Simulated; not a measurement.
# Ni(110): dipole of the cell against applied field, fitted and tested on a withheld row

System: Ni(110), 6 Ni in the cell. Cell as run: a = 3.520, b = 2.489, c = 24.223 Å, angles 90.0, 90.0, 90.0°, 6 atoms. From the study “How Ni(110) screens a field”.

Method: plane-wave DFT, LDA, built-in PAW; screening of a field by a metal slab. The program's warnings: xc potential rough in thin density. The atoms are held at bulk positions with the tabulated experimental lattice constant.

Results; the value marked ? is withheld:

```tsv
applied field (V/Å)	dipole of the cell (e·Å)
-0.2	-0.0885
-0.1	?
-0.05	-0.0221
0	0.0000
0.05	0.0221
0.1	0.0443
0.2	0.0885
0.4	0.1772
```

Q: What dipole of the cell should the row at applied field = -0.1 V/Å hold? Fit a suitable law to the other rows.

**Law.** In a weak field the induced dipole is proportional to the field, so the points should lie on a straight line whose intercept is the permanent dipole. In symbols, p = c0 + c1 F, with dipole of the cell in e·Å.

**Fit.** Least squares on 7 rows: the means are 0.0714286 for F and 0.0316429 for the value; the sums about the means are Sxx = 0.219286 and Sxy = 0.0970986. So c1 = Sxy/Sxx = 0.442795 and c0 = 0.0316429 − c1 × 0.0714286 = 1.4658e-5.

```tsv
applied field (V/Å)	computed	fit	computed − fit
-0.2	-0.0885	-0.08854	0.00004
-0.05	-0.0221	-0.02213	0.00003
0	0.0000	0.00001	-0.00001
0.05	0.0221	0.02215	-0.00005
0.1	0.0443	0.04429	0.00001
0.2	0.0885	0.08857	-0.00007
0.4	0.1772	0.17713	0.00007
```

The slope, 0.443 e Å²/V, is the response of the cell; times 14.40 eV Å it is a polarisability volume α of 6.38 Å³. Over the cell's area of 8.761 Å², 4πα/A = 9.15 Å, which in a slab model is d (1 − 1/ε).

**Prediction.** At applied field = -0.1 V/Å the law predicts -0.04426 e·Å. The computed value is -0.0443 e·Å, within one unit of its last digit of the prediction. The row lies between fitted rows, so this is an interpolation. The miss is of the size of the rounding of the printed values.

Measured cost of this study's runs, whether or not they are used above (SCF, LDA, spin-polarised, Ni, 6 atoms, k-mesh 14×20×1, cutoff 420 eV): 8 runs, 76 to 80 s each, on 4 threads of Intel Xeon 6975P-C (Granite Rapids), shared host.

[Logs are printed without paths, hosts, clocks, repeated set-up lines and the standing remarks that a program may print on its own settings, such as how far it seeks lower states.]

[Hosts, paths, dates, database ids (printed as entryN), source tags and the programs' standing remarks are cut or masked in the printed files.]

[Maps of the electrostatic potential energy from the program leave out the sawtooth potential of an applied field or a dipole correction, so their vacuum need not be flat; planar profiles and work functions include it.]
